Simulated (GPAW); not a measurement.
# Core-hole calculation of the O K edge in SnO2 (Pnnm), part 2 of 3

Aim: the dependence of the O K near-edge features of SnO2 (Pnnm) on volume.

GPAW 26.7.0; X-ray absorption from dipole matrix elements to empty bands, plane-wave PAW LDA.

So far. Step 2 (The field without a hole): The mesh shows a gap of 0.68 eV, so the hole is first treated in a charged cell, without the excited electron.

### 4. Spectrum with FCH, O atom 3

The holes are 5.8 Å apart. In GPAW the data set carries the hole's charge, so charge=0 means a charged cell and charge=-1 a neutral one. The excited electron is left out and a uniform background balances the charge. After the field has converged, empty bands are computed with the density fixed and the dipole matrix elements are summed.

The absorber has 3 Sn at 2.09 Å (distorted trigonal planar, site symmetry m).

File xas.py:

```python
import numpy as np
from ase import Atoms
from ase.parallel import parprint, paropen
from gpaw import GPAW, PW, FermiDirac, Mixer, MixerDif, setup_paths
from gpaw.test import gen
setup_paths.insert(0, '.')
gen('O', name='fch1s', xcname='LDA', corehole=(1, 0, 1), write_xml=True)
from gpaw.mpi import world
world.barrier()

atoms = Atoms('Sn4O8',
    cell=[[-4.788004, 0, -3.240898],
     [4.788004, 0, -3.240898],
     [0, -4.866582, -3.240898]],
    scaled_positions=[[0, 0, 0],
     [0.5, 0.5, 0],
     [0.75, 0.25, 0.5],
     [0.25, 0.75, 0.5],
     [0.9854065, 0.6935515, 0.321042],
     [0.4854065, 0.1935515, 0.321042],
     [0.0564485, 0.2645935, 0.178958],
     [0.5564485, 0.7645935, 0.178958],
     [0.4435515, 0.2354065, 0.821042],
     [0.9435515, 0.7354065, 0.821042],
     [0.0145935, 0.3064485, 0.678958],
     [0.5145935, 0.8064485, 0.678958]],
    pbc=True)
atoms.calc = calc = GPAW(legacy_gpaw=True, mode=PW(500), xc='LDA', setups={4: 'fch1s'},
    kpts={'size': (3, 3, 3), 'gamma': True}, occupations=FermiDirac(0.02),
    charge=0, mixer=Mixer(0.1, 5, 50), maxiter=150,
    convergence={'density': 0.0001}, txt='scf.txt')
energy = atoms.get_potential_energy() + calc.get_reference_energy()
ef = calc.get_fermi_level()
out = dict(energy=energy, fermi=ef, forces=atoms.get_forces().tolist())
parprint(f'all-electron energy {energy:.4f} eV, Fermi level {ef:.4f} eV')
ev = np.array([[calc.get_eigenvalues(k, s) for k in range(len(calc.get_ibz_k_points()))] for s in range(calc.get_number_of_spins())])
out['homo'], out['lumo'], out['counts'] = ev[ev < ef].max(), ev[ev > ef].min(), sorted(set((ev < ef).sum((0, 2)).tolist()))
out['filled'] = (ev[:, 0] < ef).sum(1).tolist()

from ase.units import Ha
from gpaw.xas import dipole_matrix_elements
nb = int(calc.get_number_of_electrons() / 2) + 93
top, nb = nb, nb + 8 + nb // 12
nscf = calc.fixed_density(kpts={'size': (4, 4, 4), 'gamma': True}, nbands=nb,
    convergence={'bands': top, 'eigenstates': 1e-5}, maxiter=60, txt='nscf.txt')
cell = atoms.cell.array
ops = [cell.T @ U.T @ np.linalg.inv(cell.T) for U in nscf.wfs.kd.symmetry.op_scc]
filled = [52]  # bands filled in the ground state, by spin
E = np.arange(-6, 34, 0.1)
fwhm = np.interp(E, [4, 25], [0.9, 3.5])
Y, X, zero, highest = 0, 0, 1e9, 1e9
for spin in range(nscf.get_number_of_spins()):
    wfs = nscf.wfs
    A = dipole_matrix_elements(wfs.setups[4])
    eps = np.zeros((wfs.kd.nibzkpts, nb))
    d = np.zeros((3, A.shape[1], wfs.kd.nibzkpts, nb), complex)
    for kpt in wfs.kpt_u:
        if kpt.s == spin and 4 in kpt.P_ani:
            eps[kpt.k] = kpt.eps_n * Ha
            d[:, :, kpt.k] = (kpt.weight * wfs.nspins / 2) ** 0.5 * np.inner(A, kpt.P_ani[4])
    world.sum(eps)
    world.sum(d)
    T = np.einsum('amkn,bmkn->abkn', d, d.conj()).real
    T = sum(np.einsum('ai,ijkn,bj->abkn', R, T, R) for R in ops) / len(ops)
    empty = np.ones_like(eps, bool) & (np.arange(nb) >= filled[spin])
    zero, highest = min(zero, eps[empty].min()), min(highest, eps[:, top - 1].min())
    lines = [(eps, T, empty)] if spin == 0 else lines + [(eps, T, empty)]
for eps, T, empty in lines:
    f = np.einsum('aakn->akn', T).reshape(3, -1)
    x = eps.ravel() - zero
    w = np.interp(x, E, fwhm) / 2.35482
    g = np.exp(-0.5 * ((E[:, None] - x) / w) ** 2) / (w * (2 * np.pi) ** 0.5)
    Y = Y + (f * empty.ravel()) @ g.T
    X = X + (f * ~empty.ravel()) @ g.T
out.update(E=E.round(2).tolist(), xas=Y.tolist(), xes=X.tolist(), zero=zero, valid=highest - zero, nk=len(eps), nb=nb)
for i in range(0, len(E), 10):
    parprint(f'{E[i]:7.2f}', *(f'{v:10.3e}' for v in Y[:, i]))
import json
with paropen('out.json', 'w') as f:
    json.dump(out, f)
```

On the command line:

```
$ OMP_NUM_THREADS=1 mpirun -n 2 gpaw python xas.py
```

Numbers of over 12 decimals in the logs are rounded to 6 here.

Log:

```text
Input parameters:
  convergence: {density: 0.0001}
  kpts: {gamma: True,
         size: (3, 3, 3)}
  maxiter: 150
  mixer: {backend: pulay,
          beta: 0.1,
          method: separate,
          nmaxold: 5,
          weight: 50}
  mode: {ecut: 500.0,
         name: pw}
  occupations: {fixmagmom: False,
                name: fermi-dirac,
                width: 0.02}
  setups: {4: fch1s}

Initialize ...

[... PAW data sets ...]

Reference energy: -687134.945065  # eV

Spin-paired calculation

[... convergence settings ...]
Symmetries present (total): 2
  [... symmetry matrices ...]

27 k-points: 3 x 3 x 3 Monkhorst-Pack grid
10 k-points in the irreducible part of the Brillouin zone
       k-points in crystal coordinates                weights
   0:     0.00000000    0.00000000    0.00000000          1/27
   1:     0.00000000    0.00000000    0.33333333          2/27
   2:     0.33333333   -0.33333333   -0.33333333          2/27
   3:     0.33333333   -0.33333333    0.00000000          2/27
   4:     0.33333333   -0.33333333    0.33333333          2/27
   5:     0.33333333    0.00000000   -0.33333333          4/27
   6:     0.33333333    0.00000000    0.00000000          4/27
   7:     0.33333333    0.00000000    0.33333333          4/27
   8:     0.33333333    0.33333333    0.00000000          4/27
   9:     0.33333333    0.33333333    0.33333333          2/27

Wave functions: Plane wave expansion
  Cutoff energy: 500.000 eV
  Number of coefficients (min, max): 3820, 3867
  Pulay-stress correction: 0.000000 eV/Ang^3 (de/decut=0.000000)
  Using FFTW library
  Wavefunction extrapolation:
    Improved wavefunction reuse through dual PAW basis

Occupation numbers: Fermi-Dirac:
  width: 0.0200  # eV

Eigensolver
   Davidson(niter=2)

Densities:
  Coarse grid: 32*32*32 grid
  Fine grid: 64*64*64 grid
  Total Charge: 1.000000

Density mixing:
  Method: separate
  Backend: pulay
  Linear mixing parameter: 0.1
  old densities: 5
  Width of damping distribution: 1.1
  Damping of long wavelength oscillations: 50

[... Hamiltonian set-up ...]
Number of atoms: 12
Number of atomic orbitals: 68
Number of bands in calculation: 67
Number of valence electrons: 104
Bands to converge: occupied

... initialized

Initializing position-dependent things.

Density initialized from atomic densities
Creating initial wave functions:
  67 bands from LCAO basis set

                Sn

                  O

                Sn
           O
                 OO
        Sn          Sn
           O
           O
                 O

           O

Atomic positions and initial magnetic moments

Positions:
   0 Sn     0.000000    0.000000    0.000000    ( 0.0000,  0.0000,  0.0000)
   1 Sn     0.000000    0.000000   -3.240898    ( 0.0000,  0.0000,  0.0000)
   2 Sn    -2.394002   -2.433291   -4.861347    ( 0.0000,  0.0000,  0.0000)
   3 Sn     2.394002   -2.433291   -4.861347    ( 0.0000,  0.0000,  0.0000)
   4 O     -1.397403   -1.562377   -6.481796    ( 0.0000,  0.0000,  0.0000)
   5 O     -1.397403   -1.562377   -3.240898    ( 0.0000,  0.0000,  0.0000)
   6 O      0.996599   -0.870914   -1.620449    ( 0.0000,  0.0000,  0.0000)
   7 O      0.996599   -0.870914   -4.861347    ( 0.0000,  0.0000,  0.0000)
   8 O     -0.996599   -3.995668   -4.861347    ( 0.0000,  0.0000,  0.0000)
   9 O     -0.996599   -3.995668   -8.102245    ( 0.0000,  0.0000,  0.0000)
  10 O      1.397403   -3.304205   -3.240898    ( 0.0000,  0.0000,  0.0000)
  11 O      1.397403   -3.304205   -6.481796    ( 0.0000,  0.0000,  0.0000)

Unit cell:
           periodic     x           y           z      points  spacing
  1. axis:    yes   -4.788004    0.000000   -3.240898    32     0.1469
  2. axis:    yes    4.788004    0.000000   -3.240898    32     0.1469
  3. axis:    yes    0.000000   -4.866582   -3.240898    32     0.1521

  Lengths:   5.781730   5.781730   5.846968
  Angles:   71.898540  71.898540 111.813530

Effective grid spacing dv^(1/3) = 0.1664

iter:   1  -123.393448
iter:   2  -116.429245   -0.73  -0.92
iter:   3  -107.985564   -0.43  -1.02
iter:   4  -107.825893   -1.49  -1.38
iter:   5  -107.621900   -1.94  -1.50
iter:   6  -107.564899   -1.99  -1.97
iter:   7  -107.493908   -2.94  -2.22
iter:   8  -107.480134   -3.58  -2.39
iter:   9  -107.476105c  -3.82  -2.59
iter:  10  -107.474948c  -4.07  -2.93
iter:  11  -107.474924c  -5.10  -3.38
iter:  12  -107.474889c  -5.65  -3.45
iter:  13  -107.474836c  -6.04  -3.66
iter:  14  -107.474832c  -6.82  -3.99
iter:  15  -107.474830c  -6.90  -4.13c
iter:  16  -107.474830c  -7.70c -4.48c

Converged after 16 iterations.

Dipole moment: (0.109941, 0.308725, -0.113685) |e|*Ang

Energy contributions relative to reference atoms: (reference = -687134.945065)

Kinetic:        +48.223350
Potential:      -62.112532
External:        +0.000000
XC:             -92.510143
Entropy (-ST):   -0.000001
Local:           -1.075504
SIC:             +0.000000
--------------------------
Free energy:   -107.474830
Extrapolated:  -107.474830

Showing only first 2 kpts
 Kpt  Band  Eigenvalues  Occupancy
  0    50      4.50984    2.00000
  0    51      5.02043    1.99994
  0    52      5.43632    0.00006
  0    53      8.85532    0.00000

  1    50      4.50806    2.00000
  1    51      4.68200    2.00000
  1    52      7.28883    0.00000
[...]
Fermi level: 5.22842

Gap: 0.416 eV
Transition (v -> c):
  (s=0, k=0, n=51, [0.00, 0.00, 0.00]) -> (s=0, k=0, n=52, [0.00, 0.00, 0.00])
No difference between direct/indirect transitions

Forces in eV/Ang:
  0 Sn    1.93400    2.03963    0.00000
  1 Sn    0.13022    0.05487    0.00000
  2 Sn   -1.62685   -1.45869    2.45358
  3 Sn   -1.62685   -1.45869   -2.45358
  4 O     0.22174    0.20187    0.00000
  5 O    -0.14861   -0.01793    0.00000
  6 O    -0.20639   -0.11922    0.10060
  7 O    -0.20639   -0.11922   -0.10060
  8 O     0.11335   -0.07233    0.13313
  9 O     0.11335   -0.07233   -0.13313
 10 O     1.18723    0.97231    0.00000
 11 O     0.10313    0.04493    0.00000
Scalar-relativistic atomic LDA calculation for O (Oxygen, Z=8)
Core hole in 1s state (1s occupation: 1.0)
300 radial gridpoints.
|------------------------------------------------|
|------------------------------------------------|
[... the atom generator's iteration count ...]

Energy contributions:
-------------------------
Kinetic:      +54.046737
XC:            -5.876031
Potential:   -102.458324
-------------------------
Total:        -54.287618

state      eigenvalue         ekin         rmax
-----------------------------------------------
1s^1.0 :   -21.731873    30.611423        0.127
2s^2.0 :    -1.594915     4.066245        0.801
2p^4.0 :    -1.067100     3.825706        0.682
-----------------------------------------------
(units: Bohr and Hartree)

Generating PAW setup
Kinetic energy of the core from tauc = 30.636371
Cutoffs:
rc(s)=1.300
rc(p)=1.130
rc(d)=1.170
rc(vbar)=1.300
rc(comp)=1.260
rc(nct)=1.300

Kinetic energy of the core states: 30.611423
Charge: 1.0
Core electrons: 1.0
Valence electrons: 6.0
Pseudo-core charge: 0.000198
Shape function alpha=6.299
Pseudo-electron charge 5.280306
state    eigenvalue         norm
--------------------------------
2s(2) :    -1.594915     1.065643
*s    :    -0.594915
2p(4) :    -1.067100     0.787205
*p    :    -0.067100
*d    :     0.000000
--------------------------------

Diagonalizing with gridspacing h=0.050

state   all-electron     PAW
-------------------------------
2s:      -1.594915    -1.596334
2p:      -1.067100    -1.073375
*d:                   -0.060686
*f:                   -0.013559
-------------------------------
<dir> UserWarning: Initial realspace grid (30,30,32) inconsistent with symmetries.
  warnings.warn(
<dir> UserWarning: Using symmetrized grid: (32,32,32).

  warnings.warn('Using symmetrized grid: ({},{},{}).\n'.format(*N_c))
<dir> UserWarning: Initial realspace grid (30,30,32) inconsistent with symmetries.
  warnings.warn(
<dir> UserWarning: Using symmetrized grid: (32,32,32).

  warnings.warn('Using symmetrized grid: ({},{},{}).\n'.format(*N_c))
all-electron energy -687242.4199 eV, Fermi level 5.2284 eV
[...]
31.00  7.543e-05  7.904e-05  7.261e-05
  32.00  8.080e-05  7.843e-05  6.767e-05
  33.00  7.514e-05  7.387e-05  5.417e-05
```

The job ended after 3.5 min (2 MPI ranks of Arm Neoverse V1, shared host; peak memory 0.49 GiB; 7.1 min of CPU time).

The O K spectrum, O atom 3, full core hole (charged cell) (energy from the lowest empty level; intensity scaled to a mean of 1 over the first 20 eV; polarised curves are means over the symmetry-equivalent atoms):

| E (eV) | isotropic | ε ∥ x | ε ∥ y | ε ∥ z |
| --- | --- | --- | --- | --- |
| -2.0 | 0.00 | 0.00 | 0.00 | 0.00 |
| -1.5 | 0.00 | 0.00 | 0.00 | 0.00 |
| -1.0 | 0.00 | 0.00 | 0.00 | 0.00 |
| -0.5 | 0.00 | 0.00 | 0.00 | 0.00 |
| 0.0 | 0.00 | 0.00 | 0.00 | 0.00 |
| 0.5 | 0.02 | 0.02 | 0.01 | 0.02 |
| 1.0 | 0.10 | 0.10 | 0.08 | 0.12 |
| 1.5 | 0.16 | 0.16 | 0.15 | 0.18 |
| 2.0 | 0.33 | 0.30 | 0.29 | 0.42 |
| 2.5 | 0.95 | 0.82 | 0.83 | 1.19 |
| 3.0 | 1.28 | 1.14 | 1.18 | 1.52 |
| 3.5 | 1.89 | 1.40 | 1.42 | 2.86 |
| 4.0 | 2.39 | 1.56 | 1.66 | 3.96 |
| 4.5 | 1.73 | 1.09 | 1.15 | 2.97 |
| 5.0 | 1.15 | 0.86 | 0.84 | 1.75 |
| 5.5 | 0.61 | 0.53 | 0.52 | 0.78 |
| 6.0 | 0.49 | 0.48 | 0.48 | 0.51 |
| 6.5 | 0.82 | 0.77 | 0.74 | 0.94 |
| 7.0 | 1.26 | 1.10 | 1.07 | 1.61 |
| 7.5 | 1.58 | 1.40 | 1.39 | 1.95 |
| 8.0 | 1.75 | 1.59 | 1.62 | 2.03 |
| 8.5 | 2.10 | 1.95 | 1.98 | 2.37 |
| 9.0 | 2.59 | 2.57 | 2.59 | 2.62 |
| 9.5 | 2.73 | 2.94 | 2.98 | 2.26 |
| 10.0 | 2.39 | 2.78 | 2.84 | 1.56 |
| 10.5 | 1.96 | 2.36 | 2.41 | 1.11 |
| 11.0 | 1.64 | 1.95 | 1.97 | 0.99 |
| 11.5 | 1.34 | 1.55 | 1.54 | 0.92 |
| 12.0 | 1.00 | 1.15 | 1.10 | 0.76 |
| 12.5 | 0.70 | 0.81 | 0.72 | 0.56 |
| 13.0 | 0.49 | 0.58 | 0.50 | 0.40 |
| 13.5 | 0.38 | 0.45 | 0.41 | 0.28 |
| 14.0 | 0.32 | 0.39 | 0.37 | 0.21 |
| 14.5 | 0.30 | 0.36 | 0.35 | 0.18 |
| 15.0 | 0.30 | 0.35 | 0.34 | 0.20 |
| 15.5 | 0.33 | 0.36 | 0.36 | 0.27 |
| 16.0 | 0.38 | 0.38 | 0.41 | 0.36 |
| 16.5 | 0.45 | 0.42 | 0.48 | 0.44 |
| 17.0 | 0.51 | 0.46 | 0.57 | 0.50 |
| 17.5 | 0.57 | 0.52 | 0.65 | 0.53 |
| 18.0 | 0.61 | 0.58 | 0.72 | 0.55 |
| 18.5 | 0.64 | 0.62 | 0.74 | 0.55 |
| 19.0 | 0.64 | 0.64 | 0.73 | 0.55 |
| 19.5 | 0.64 | 0.65 | 0.71 | 0.56 |
| 20.0 | 0.64 | 0.65 | 0.69 | 0.57 |
| 20.5 | 0.65 | 0.68 | 0.68 | 0.59 |
| 21.0 | 0.68 | 0.72 | 0.68 | 0.62 |
| 21.5 | 0.71 | 0.77 | 0.69 | 0.68 |
| 22.0 | 0.75 | 0.82 | 0.69 | 0.75 |
| 22.5 | 0.79 | 0.84 | 0.69 | 0.84 |
| 23.0 | 0.83 | 0.85 | 0.68 | 0.95 |
| 23.5 | 0.87 | 0.85 | 0.69 | 1.07 |
| 24.0 | 0.93 | 0.86 | 0.71 | 1.21 |
| 24.5 | 0.99 | 0.89 | 0.75 | 1.34 |
| 25.0 | 1.06 | 0.92 | 0.80 | 1.46 |
| 25.5 | 1.11 | 0.95 | 0.85 | 1.53 |
| 26.0 | 1.14 | 0.97 | 0.90 | 1.55 |
| 26.5 | 1.13 | 0.97 | 0.92 | 1.50 |
| 27.0 | 1.10 | 0.95 | 0.94 | 1.41 |
| 27.5 | 1.06 | 0.92 | 0.96 | 1.30 |
| 28.0 | 1.03 | 0.90 | 0.99 | 1.19 |
| 28.5 | 1.02 | 0.90 | 1.04 | 1.12 |
| 29.0 | 1.05 | 0.93 | 1.11 | 1.09 |
| 29.5 | 1.11 | 1.00 | 1.20 | 1.12 |
| 30.0 | 1.18 | 1.10 | 1.28 | 1.17 |
| 30.5 | 1.26 | 1.21 | 1.34 | 1.23 |
| 31.0 | 1.31 | 1.31 | 1.37 | 1.26 |
| 31.5 | 1.33 | 1.38 | 1.38 | 1.24 |
| 32.0 | 1.31 | 1.40 | 1.36 | 1.17 |

Main maxima below 24 eV (height): 3.9 eV (2.41) and 9.4 eV (2.75). A K edge sees empty p states on the absorber.

The hole costs E(hole) − E(ground) = 527.16 eV, and the lowest empty level of the hole cell on the spectrum's mesh lies at 5.44 eV, which puts the zero at 532.60 eV. One term is added: -8.83 eV, since the hole is spin-paired here and a spin-polarised one costs that much less in the free atom (computed apart). The photon energy is then 523.76 eV. The functional and the charged cell's background leave an error in such absolute values: in the free atom LDA prices this hole 4.1 eV below PBE (computed apart), and PBE is itself good to a few eV.

### 5. Reference energy of the supercell

The cell changes for the next run, so it gets a reference energy of its own.

The cell differs from the one that the last finished run ended in (a 5.782 → 5.603 Å, b 5.782 → 5.603 Å, c 5.847 → 5.666 Å).

File scf.py:

```python
import numpy as np
from ase import Atoms
from ase.parallel import parprint, paropen
from gpaw import GPAW, PW, FermiDirac, Mixer, MixerDif, setup_paths
from gpaw.test import gen
setup_paths.insert(0, '.')
gen('O', name='nch1s', xcname='LDA', corehole=(1, 0, 0), write_xml=True)
from gpaw.mpi import world
world.barrier()

atoms = Atoms('Sn4O8',
    cell=[[-4.63982537, 0, -3.14059904],
     [4.63982537, 0, -3.14059904],
     [0, -4.71597155, -3.14059904]],
    scaled_positions=[[0, 0, 0],
     [0.5, 0.5, 0],
     [0.75, 0.25, 0.5],
     [0.25, 0.75, 0.5],
     [0.9854065, 0.6935515, 0.321042],
     [0.4854065, 0.1935515, 0.321042],
     [0.0564485, 0.2645935, 0.178958],
     [0.5564485, 0.7645935, 0.178958],
     [0.4435515, 0.2354065, 0.821042],
     [0.9435515, 0.7354065, 0.821042],
     [0.0145935, 0.3064485, 0.678958],
     [0.5145935, 0.8064485, 0.678958]],
    pbc=True)
atoms.calc = calc = GPAW(legacy_gpaw=True, mode=PW(500), xc='LDA', setups={4: 'nch1s'},
    kpts={'size': (3, 3, 3), 'gamma': True}, occupations=FermiDirac(0.02),
    charge=0, mixer=Mixer(0.1, 5, 50), maxiter=150,
    convergence={'density': 0.0001}, txt='scf.txt')
energy = atoms.get_potential_energy() + calc.get_reference_energy()
ef = calc.get_fermi_level()
out = dict(energy=energy, fermi=ef, forces=atoms.get_forces().tolist())
parprint(f'all-electron energy {energy:.4f} eV, Fermi level {ef:.4f} eV')
ev = np.array([[calc.get_eigenvalues(k, s) for k in range(len(calc.get_ibz_k_points()))] for s in range(calc.get_number_of_spins())])
out['homo'], out['lumo'], out['counts'] = ev[ev < ef].max(), ev[ev > ef].min(), sorted(set((ev < ef).sum((0, 2)).tolist()))
out['filled'] = (ev[:, 0] < ef).sum(1).tolist()
import json
with paropen('out.json', 'w') as f:
    json.dump(out, f)
```

On the command line:

```
$ OMP_NUM_THREADS=1 mpirun -n 2 gpaw python scf.py
```

Log:

```text
Input parameters:
  convergence: {density: 0.0001}
  kpts: {gamma: True,
         size: (3, 3, 3)}
  maxiter: 150
  mixer: {backend: pulay,
          beta: 0.1,
          method: separate,
          nmaxold: 5,
          weight: 50}
  mode: {ecut: 500.0,
         name: pw}
  occupations: {fixmagmom: False,
                name: fermi-dirac,
                width: 0.02}
  setups: {4: nch1s}

Initialize ...

[...]
2s(2) :    -0.872866     1.079797
*s    :     0.127134
2p(4) :    -0.337925     0.876472
*p    :     0.662075
*d    :     0.000000
--------------------------------

Diagonalizing with gridspacing h=0.050

state   all-electron     PAW
-------------------------------
2s:      -0.872866    -0.873954
2p:      -0.337925    -0.341740
*d:                    0.050276
*f:                    0.077289
-------------------------------
all-electron energy -687769.9001 eV, Fermi level 6.9347 eV
[key lines of the parts left out:]
Converged after 13 iterations.
Dipole moment: (0.000000, -0.000000, 0.000000) |e|*Ang
Free energy:    -84.288277
Fermi level: 6.93472
```

Run time: 36 s. Hardware: 2 MPI ranks; peak memory 0.27 GiB; 71 s of CPU time.

Reference energy: -687769.900 eV with the cores included.

[end of part 2 of 3]

[Banner, clock and machine lines of the logs are left out without a mark of their own.]

[Logs are printed without paths, hosts, clocks, repeated set-up lines and the standing remarks that a program may print on its own settings, such as how far it seeks lower states.]

[Hosts, paths, dates, database ids (printed as entryN), source tags and the programs' standing remarks are cut or masked in the printed files.]

[Lists of maxima count a maximum above −3 eV only where it reaches 4 % of the highest in the window and stands out from its surroundings by 2 % of it (1.5 % where it reaches 55 %); shoulders and weaker maxima are passed over, and of the rest the first, up to two pre-edge ones and the few strongest are named.]
